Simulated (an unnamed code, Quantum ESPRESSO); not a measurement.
## BaC2 (R-3m): third-order response

Wanted: vibrational spectra of BaC2 (R-3m) from linear and non-linear response.

Calculated with Quantum ESPRESSO 8.0 development, patched; DFT LDA, scalar-relativistic, plane waves, PseudoDojo norm-conserving pseudopotentials.

**1. The starting structure**

The structure is trigonal, space group R-3m (No. 166). Conventional cell: a = 5.238 Å, b = 5.238 Å, c = 7.458 Å, α = 90.00°, β = 90.00°, γ = 120.00°. Ba has 14 C at 3.08 to 3.56 Å nearest. Nearest to C lie 4 C at 1.27 to 3.26 Å and 7 Ba at 3.08 to 3.56 Å. Farther neighbours are not listed.

**2. A probe with smearing**

Before anything dear is run, a loose run with smearing shows whether this is a metal and how far the cell is from rest.

The input, probe.in:

```
&CONTROL
  calculation = 'scf'
  prefix      = 'x'
  outdir      = './tmp'
  pseudo_dir  = './pseudo'
  tprnfor     = .true.
  tstress     = .true.
  verbosity   = 'high'
/
&SYSTEM
  ibrav       = 0
  nat         = 3
  ntyp        = 2
  ecutwfc     = 74.0
  occupations = 'smearing'
  smearing    = 'gaussian'
  degauss     = 0.01
/
&ELECTRONS
  conv_thr         = 1.0d-07
  mixing_beta      = 0.7
  electron_maxstep = 100
/
ATOMIC_SPECIES
 Ba    137.3270  Ba.upf
 C      12.0110  C.upf
CELL_PARAMETERS angstrom
     2.618817360    1.511974910    2.485952830
    -2.618817360    1.511974910    2.485952830
     0.000000000   -3.023949820    2.485952830
ATOMIC_POSITIONS crystal
 Ba     0.000000000   0.000000000   0.000000000
 C      0.584937000   0.584937000   0.584937000
 C      0.415063000   0.415063000   0.415063000
K_POINTS automatic
 6 6 6 0 0 0
```

Command:

```console
OMP_NUM_THREADS=1 mpirun -n 4 pw.x -nk 4 -in probe.in > probe.out
```

Log:

```text
[banners, grids, parts of the stress and lines that vanish by symmetry left out]
Program PWSCF v.8.0dev
     Message from routine setup:
     using ibrav=0 with symmetry is DISCOURAGED, use correct ibrav instead
[...]
kinetic-energy cutoff     =      74.0000  Ry
     charge density cutoff     =     296.0000  Ry
     scf convergence threshold =      1.0E-07
[...]
Exchange-correlation= SLA-PW-NOGX-NOGC
                           (   1   4   0   0   0   0   0)
[...]
12 Sym. Ops., with inversion, found
[...]
(     0          1          0      )
                  (     0          0          1      )
[...]
(  0.0000000  1.0000000 -0.0000000 )
                  ( -0.0000000 -0.0000000  1.0000000 )
[...]
(    -1          0          0      )
                  (     0          0         -1      )
[...]
(     0          1          0      )
                  (     1          0          0      )
[...]
( -0.8660254 -0.5000000 -0.0000000 )
                  (  0.0000000  0.0000000  1.0000000 )
[...]
number of k points=    32  Gaussian smearing, width (Ry)=  0.0100
[...]
End of self-consistent calculation
[...]
the Fermi energy is     7.3269 ev
!    total energy              =     -80.41124932 Ry
[...]
convergence has been achieved in   8 iterations
[...]
atom    1 type  1   force =     0.00000000    0.00000000   -0.00000000
     atom    2 type  2   force =     0.00000000   -0.00000000   -0.01121292
     atom    3 type  2   force =     0.00000000    0.00000000    0.01121292
[...]
Total force =     0.015857     Total SCF correction =     0.000185
[...]
total   stress  (Ry/bohr**3)                   (kbar)     P=      -50.71
[...]
XML data file, charge density, pseudopotentials, collected wavefunctions

   JOB DONE.
```

It took 7.2 s on 4 MPI ranks of Arm Neoverse V2, shared host.

This step gave:

```yaml
volume_per_atom: 19.69 Å³
pressure: -5.070 GPa
gap_on_the_k_mesh: 1.256 eV
```

A gap of 1.3 eV opens on this mesh, so the crystal is taken as an insulator; the start stands at -5.1 GPa.

**3. Relaxation**

Frequencies change by per cents with a per cent of volume, so the structure is first brought to rest at this level of theory.

The input, relax.in:

```
&CONTROL
  calculation   = 'vc-relax'
  prefix        = 'x'
  outdir        = './tmp'
  pseudo_dir    = './pseudo'
  tprnfor       = .true.
  tstress       = .true.
  forc_conv_thr = 2.0d-05
  etot_conv_thr = 1.0d-07
  nstep         = 40
/
&SYSTEM
  ibrav       = 0
  nat         = 3
  ntyp        = 2
  ecutwfc     = 74.0
  occupations = 'fixed'
  nbnd        = 11
/
&ELECTRONS
  conv_thr         = 1.0d-11
  mixing_beta      = 0.7
  electron_maxstep = 100
/
&IONS
/
&CELL
  press_conv_thr = 0.2
/
ATOMIC_SPECIES
 Ba    137.3270  Ba.upf
 C      12.0110  C.upf
CELL_PARAMETERS angstrom
     2.618817360    1.511974910    2.485952830
    -2.618817360    1.511974910    2.485952830
     0.000000000   -3.023949820    2.485952830
ATOMIC_POSITIONS crystal
 Ba     0.000000000   0.000000000   0.000000000
 C      0.584937000   0.584937000   0.584937000
 C      0.415063000   0.415063000   0.415063000
K_POINTS automatic
 6 6 6 0 0 0
```

Command:

```console
OMP_NUM_THREADS=1 mpirun -n 4 pw.x -nk 4 -in relax.in > relax.out
```

Log:

```text
[banners, grids, parts of the stress and lines that vanish by symmetry left out]
[banner, memory and clock lines left out]
Program PWSCF v.8.0dev

[...]
kinetic-energy cutoff     =      74.0000  Ry
     charge density cutoff     =     296.0000  Ry
     scf convergence threshold =      1.0E-11
[...]
energy convergence thresh.=      1.0E-07
     force convergence thresh. =      2.0E-05
     press convergence thresh. =      2.0E-01
     Exchange-correlation= SLA-PW-NOGX-NOGC
                           (   1   4   0   0   0   0   0)
[...]
12 Sym. Ops., with inversion, found
[...]
number of k points=    32
[...]
End of self-consistent calculation
[...]
highest occupied, lowest unoccupied level (ev):     6.7424    7.9978
!    total energy              =     -80.41124934 Ry
[...]
convergence has been achieved in  12 iterations
[...]
atom    1 type  1   force =     0.00000000    0.00000000   -0.00000000
     atom    2 type  2   force =    -0.00000000    0.00000000   -0.01109660
     atom    3 type  2   force =     0.00000000   -0.00000000    0.01109660
     Total force =     0.015693     Total SCF correction =     0.000001
[...]
total   stress  (Ry/bohr**3)                   (kbar)     P=      -50.77
[...]
number of bfgs steps    =   0
[...]
CELL_PARAMETERS (angstrom)
[...]
ATOMIC_POSITIONS (crystal)
Ba               0.0000000000       -0.0000000000       -0.0000000000
C                0.5841496336        0.5841496336        0.5841496336
C                0.4158503664        0.4158503664        0.4158503664
[...]
New effective cutoffs (rho, wfc):  301.47   75.43
[...]
End of self-consistent calculation
[...]
highest occupied, lowest unoccupied level (ev):     7.0386    8.2528
!    total energy              =     -80.41320747 Ry
[...]
convergence has been achieved in   8 iterations
[...]
atom    1 type  1   force =    -0.00000000   -0.00000000   -0.00000000
     atom    2 type  2   force =     0.00000000    0.00000000    0.05782029
     atom    3 type  2   force =    -0.00000000   -0.00000000   -0.05782029
     Total force =     0.081770     Total SCF correction =     0.000000
[...]
total   stress  (Ry/bohr**3)                   (kbar)     P=      -20.93
[...]
number of bfgs steps    =   1
[...]
CELL_PARAMETERS (angstrom)
[...]
ATOMIC_POSITIONS (crystal)
[...]
total   stress  (Ry/bohr**3)                   (kbar)     P=       -0.08
[...]
number of bfgs steps    =   7
[...]
highest occupied, lowest unoccupied level (ev):     7.8681    8.8765
!    total energy              =     -80.41791205 Ry
[...]
convergence has been achieved in   5 iterations
[...]
atom    2 type  2   force =     0.00000000   -0.00000000   -0.00002447
     atom    3 type  2   force =     0.00000000    0.00000000    0.00002447
     Total force =     0.000035     Total SCF correction =     0.000000
[...]
total   stress  (Ry/bohr**3)                   (kbar)     P=       -0.00
[...]
number of bfgs steps    =   8
[...]
small trust_radius: resetting bfgs history
[...]
New effective cutoffs (rho, wfc):  319.71   80.06
[...]
End of self-consistent calculation
[...]
highest occupied, lowest unoccupied level (ev):     7.8681    8.8766
!    total energy              =     -80.41791205 Ry
[...]
convergence has been achieved in   6 iterations
[...]
atom    1 type  1   force =     0.00000000    0.00000000    0.00000000
     atom    2 type  2   force =     0.00000000   -0.00000000    0.00007501
     atom    3 type  2   force =    -0.00000000    0.00000000   -0.00007501
     Total force =     0.000106     Total SCF correction =     0.000000
[...]
total   stress  (Ry/bohr**3)                   (kbar)     P=        0.03
[...]
number of bfgs steps    =   9
[...]
resetting bfgs history
     Message from routine bfgs:
[...]
CELL_PARAMETERS (angstrom)
[...]
ATOMIC_POSITIONS (crystal)
[...]
New effective cutoffs (rho, wfc):  319.71   80.06
[...]
End of self-consistent calculation
[...]
highest occupied, lowest unoccupied level (ev):     7.8681    8.8766
!    total energy              =     -80.41791205 Ry
[...]
convergence has been achieved in   1 iterations
[...]
atom    1 type  1   force =     0.00000000   -0.00000000   -0.00000000
     atom    2 type  2   force =     0.00000000   -0.00000000    0.00007467
     atom    3 type  2   force =     0.00000000   -0.00000000   -0.00007467
     Total force =     0.000106     Total SCF correction =     0.000000
[...]
total   stress  (Ry/bohr**3)                   (kbar)     P=        0.03
[...]
Message from routine bfgs:
[...]
bfgs failed after  11 scf cycles and   9 bfgs steps, convergence not achieved
[...]
End of BFGS Geometry Optimization
     Final enthalpy           =     -80.4179120503 Ry
     File ./tmp/x.bfgs deleted, as requested
[...]
CELL_PARAMETERS (angstrom)
[...]
ATOMIC_POSITIONS (crystal)
[...]
C                0.5860821792        0.5860821792        0.5860821792
C                0.4139178208        0.4139178208        0.4139178208
[...]
XML data file, charge density, pseudopotentials, collected wavefunctions
```

Wall time 52 s (4 MPI ranks).

The run stopped without converging: the BFGS search stopped short of its thresholds.

Forces and stress had fallen to the noise beside the minimum, so the last cell was taken on.

Over 11 steps the volume went from 19.69 to 17.84 Å³ an atom and the energy fell by 30.2 meV an atom.

**4. Self-consistent run for the response**

The response is built on this ground state, so it is converged far tighter than an energy would need. With a gap, occupations are fixed, which also allows the response to an electric field.

The input, scf.in:

```
&CONTROL
  calculation = 'scf'
  prefix      = 'x'
  outdir      = './tmp'
  pseudo_dir  = './pseudo'
  tprnfor     = .true.
  tstress     = .true.
/
&SYSTEM
  ibrav       = 0
  nat         = 3
  ntyp        = 2
  ecutwfc     = 74.0
  occupations = 'fixed'
  nbnd        = 11
/
&ELECTRONS
  conv_thr         = 1.0d-12
  mixing_beta      = 0.7
  electron_maxstep = 100
/
ATOMIC_SPECIES
 Ba    137.3270  Ba.upf
 C      12.0110  C.upf
CELL_PARAMETERS angstrom
     2.517545662    1.453505666    2.437898199
    -2.517545662    1.453505666    2.437898199
     0.000000000   -2.907011331    2.437898199
ATOMIC_POSITIONS crystal
 Ba     0.000000000   0.000000000   0.000000000
 C      0.586082179   0.586082179   0.586082179
 C      0.413917821   0.413917821   0.413917821
K_POINTS automatic
 6 6 6 0 0 0
```

Command:

```console
OMP_NUM_THREADS=1 mpirun -n 4 pw.x -nk 4 -in scf.in > scf.out
```

Log:

```text
[banners, grids, parts of the stress and lines that vanish by symmetry left out]
[banner, memory and clock lines left out]
Program PWSCF v.8.0dev

[...]
kinetic-energy cutoff     =      74.0000  Ry
     charge density cutoff     =     296.0000  Ry
     scf convergence threshold =      1.0E-12
[...]
Exchange-correlation= SLA-PW-NOGX-NOGC
                           (   1   4   0   0   0   0   0)
[...]
12 Sym. Ops., with inversion, found
[...]
number of k points=    32
[...]
c_bands: 1 eigenvalues not converged on the other pools
[...]
End of self-consistent calculation
[...]
highest occupied, lowest unoccupied level (ev):     7.8682    8.8767
!    total energy              =     -80.41753558 Ry
[...]
convergence has been achieved in  12 iterations
[...]
atom    1 type  1   force =     0.00000000    0.00000000    0.00000000
     atom    2 type  2   force =    -0.00000000    0.00000000    0.00012519
     atom    3 type  2   force =     0.00000000   -0.00000000   -0.00012519
     Total force =     0.000177     Total SCF correction =     0.000001
[...]
total   stress  (Ry/bohr**3)                   (kbar)     P=       -1.33
[...]
XML data file, charge density, pseudopotentials, collected wavefunctions
```

The job ended after 6.4 s (4 MPI ranks; 25 s of CPU time).

This step gave:

```yaml
volume_per_atom: 17.84 Å³
pressure: -0.1330 GPa
gap_on_the_k_mesh: 1.008 eV
```

The cell stands at -0.13 GPa, close enough for phonons.

**5. Linear response at Γ**

At q = 0 one unit cell holds all displacements; symmetry groups them into irreducible representations that are solved one by one. The response to a field gives ε∞ and the Born charges, which polar modes need. Third-order response adds the Raman tensors.

The input, ph.in:

```
phonons
&INPUTPH
  prefix = 'x'
  outdir = './tmp'
  fildyn = 'g.dyn'
  tr2_ph = 1.0d-18
  epsil  = .true.
  lraman = .true.
  elop   = .true.
/
0.000000000000 0.000000000000 0.000000000000
```

Command:

```console
OMP_NUM_THREADS=1 mpirun -n 4 ph.x -nk 4 -in ph.in > ph.out
```

Log:

```text
[banners, grids, parts of the stress and lines that vanish by symmetry left out]
[banner, memory and clock lines left out]
Program PHONON v.8.0dev

[...]
(   1q-points):
[...]
Exchange-correlation= PW
                           (   1   4   0   0   0   0   0)
[...]
kinetic-energy cut-off    =      74.0000  Ry
     charge density cut-off    =     296.0000  Ry
     convergence threshold     =      1.0E-18
[...]
Exchange-correlation= PW
                           (   1   4   0   0   0   0   0)
[...]
q = (   0.0000000   0.0000000   0.0000000 )
     13 Sym.Ops. (with q -> -q+G )
     G cutoff =  385.4012  (  31075 G-vectors)     FFT grid: ( 40, 40, 40)
     number of k points=    32
[...]
Mode symmetry, D_3d (-3m)  point group:
[...]
Dielectric constant
[...]
End of electric fields calculation
          Dielectric constant in cartesian axis
          (       4.839156750      -0.000000000      -0.000000000 )
          (      -0.000000000       4.839156750      -0.000000001 )
          (      -0.000000000      -0.000000001       5.557178164 )
          Effective charges (d Force / dE) in cartesian axis without acoustic sum rule applied (asr)
           atom    1  Ba    Mean Z*:        2.77346
      Ex  (        2.81436        0.00000        0.00000 )
      Ey  (        0.00000        2.81436        0.00000 )
      Ez  (        0.00000        0.00000        2.69166 )
           atom    2  C     Mean Z*:       -1.38860
      Ex  (       -1.40905        0.00000       -0.00000 )
      Ey  (       -0.00000       -1.40905        0.00000 )
      Ez  (        0.00000        0.00000       -1.34770 )
           atom    3  C     Mean Z*:       -1.38860
      Ex  (       -1.40905       -0.00000        0.00000 )
      Ey  (        0.00000       -1.40905        0.00000 )
      Ez  (        0.00000        0.00000       -1.34770 )
          Effective charges Sum: Mean:       -0.00374
[...]
Effective charges (d Force / dE) in cartesian axis with asr applied:
           atom    1  Ba    Mean Z*:        2.77470
[...]
atom    2  C     Mean Z*:       -1.38735
[...]
atom    3  C     Mean Z*:       -1.38735
[...]
Dielectric constant from finite-differences
          (       4.839135963      -0.000000000      -0.000000000 )
          (      -0.000000000       4.839135963      -0.000000001 )
          (      -0.000000000      -0.000000001       5.557174601 )
[...]
(       0.000000000      -0.000000000       0.000000000 )
          (       0.000000000      -0.000000000      -0.000000000 )
          (      -0.000000000       0.000000000       0.000000000 )
          (       0.000000000      -0.000000000      -0.000000000 )
          (      -0.000000000       0.000000000       0.000000000 )
          (       0.000000000      -0.000000000      -0.000000000 )
          (       0.000000000      -0.000000000      -0.000000000 )
          (       0.000000000       0.000000000       0.000000000 )
[...]
(       0.000000000      -0.123502531      -1.024049496 )
          (      -0.000000000      -1.024049496       0.000000000 )
          (      -2.065885471      -0.000000000       0.000000000 )
          (       0.000000000      -2.065885471       0.000000000 )
          (       0.000000000       0.000000000      -4.905139847 )
[...]
Representation #   1 mode #   1
[...]
End of self-consistent calculation
     Convergence has been achieved
     Representation #   2 modes #   2   3
[...]
End of self-consistent calculation
     Convergence has been achieved
     Representation #   3 mode #   4
[...]
End of self-consistent calculation
     Convergence has been achieved
     Representation #   4 mode #   5
[...]
End of self-consistent calculation
     Convergence has been achieved
     Representation #   5 modes #   6   7
[...]
End of self-consistent calculation
     Convergence has been achieved
     Representation #   6 modes #   8   9
[...]
End of self-consistent calculation
     Convergence has been achieved
[...]
Dielectric constant in cartesian axis
          (       4.839156750      -0.000000000      -0.000000000 )
          (      -0.000000000       4.839156750      -0.000000001 )
          (      -0.000000000      -0.000000001       5.557178164 )
          Effective charges (d Force / dE) in cartesian axis without acoustic sum rule applied (asr)
           atom    1  Ba    Mean Z*:        2.77346
      Ex  (        2.81436        0.00000        0.00000 )
      Ey  (        0.00000        2.81436        0.00000 )
      Ez  (        0.00000        0.00000        2.69166 )
           atom    2  C     Mean Z*:       -1.38860
      Ex  (       -1.40905        0.00000       -0.00000 )
      Ey  (       -0.00000       -1.40905        0.00000 )
      Ez  (        0.00000        0.00000       -1.34770 )
           atom    3  C     Mean Z*:       -1.38860
      Ex  (       -1.40905       -0.00000        0.00000 )
      Ey  (        0.00000       -1.40905        0.00000 )
      Ez  (        0.00000        0.00000       -1.34770 )
          Effective charges Sum: Mean:       -0.00374
[...]
Effective charges (d Force / dE) in cartesian axis with asr applied:
           atom    1  Ba    Mean Z*:        2.77470
[...]
atom    2  C     Mean Z*:       -1.38735
[...]
atom    3  C     Mean Z*:       -1.38735
[...]
q = (    0.000000000   0.000000000   0.000000000 )
[...]
freq (    1) =       0.011979 [THz] =       0.399590 [cm-1]
     freq (    2) =       0.019402 [THz] =       0.647195 [cm-1]
     freq (    3) =       0.019402 [THz] =       0.647195 [cm-1]
     freq (    4) =       5.180482 [THz] =     172.802272 [cm-1]
     freq (    5) =       5.433617 [THz] =     181.245946 [cm-1]
     freq (    6) =       5.433617 [THz] =     181.245946 [cm-1]
     freq (    7) =       9.343480 [THz] =     311.664946 [cm-1]
     freq (    8) =       9.343480 [THz] =     311.664946 [cm-1]
     freq (    9) =      55.375899 [THz] =    1847.141162 [cm-1]
[...]
Mode symmetry, D_3d (-3m)  point group:
     freq (   1-   1) =          0.4  [cm-1]   --> A_2u L_2'       I
     freq (   2-   3) =          0.6  [cm-1]   --> E_u  L_3'       I
     freq (   4-   4) =        172.8  [cm-1]   --> A_2u L_2'       I
     freq (   5-   6) =        181.2  [cm-1]   --> E_u  L_3'       I
     freq (   7-   8) =        311.7  [cm-1]   --> E_g  L_3        R
     freq (   9-   9) =       1847.1  [cm-1]   --> A_1g L_1        R
```

Run time: 5.5 min. Hardware: 4 MPI ranks; 22 min of CPU time.

Read from the output:

| Quantity | Value |
| --- | --- |
| miss of the charge sum rule | 0.003740 e |
| largest acoustic frequency at the zone centre before the sum rule | 0.65 cm⁻¹ |
| highest optical zone-centre mode (no LO-TO term) | 1847 cm⁻¹ |
| lowest optical zone-centre mode | 172.8 cm⁻¹ |
| mean high-frequency dielectric constant | 5.079 |
| largest Born charge in size (third of the trace) | 2.773 e |

Born charge (rows field, columns displacement), before the sum rule (e), principal values of the symmetric part by kind of site:

| atom | atoms with these values | low | middle | high | mean |
| --- | --- | --- | --- | --- | --- |
| Ba1 | 1 | 2.69 | 2.81 | 2.81 | 2.77 |
| C2 | 2 | -1.41 | -1.41 | -1.35 | -1.39 |

In full for Ba1:

```
2.81 0.00 0.00
0.00 2.81 0.00
0.00 0.00 2.69
```

High-frequency dielectric tensor:

```
4.84 0.00 0.00
0.00 4.84 0.00
0.00 0.00 5.56
```

The acoustic modes at Γ come out as far as 0.7 cm⁻¹ from zero, where they should vanish, a small numerical error; the Born charges miss their sum rule by 0.0037 e, which is good.

[end of part 1 of 3]

[Host names and launcher messages were left out of these logs when they were recorded.]

[Logs are printed without paths, hosts, clocks, repeated set-up lines and the standing remarks that a program may print on its own settings, such as how far it seeks lower states.]

[Hosts, paths, dates, database ids (printed as entryN), source tags and the programs' standing remarks are cut or masked in the printed files.]
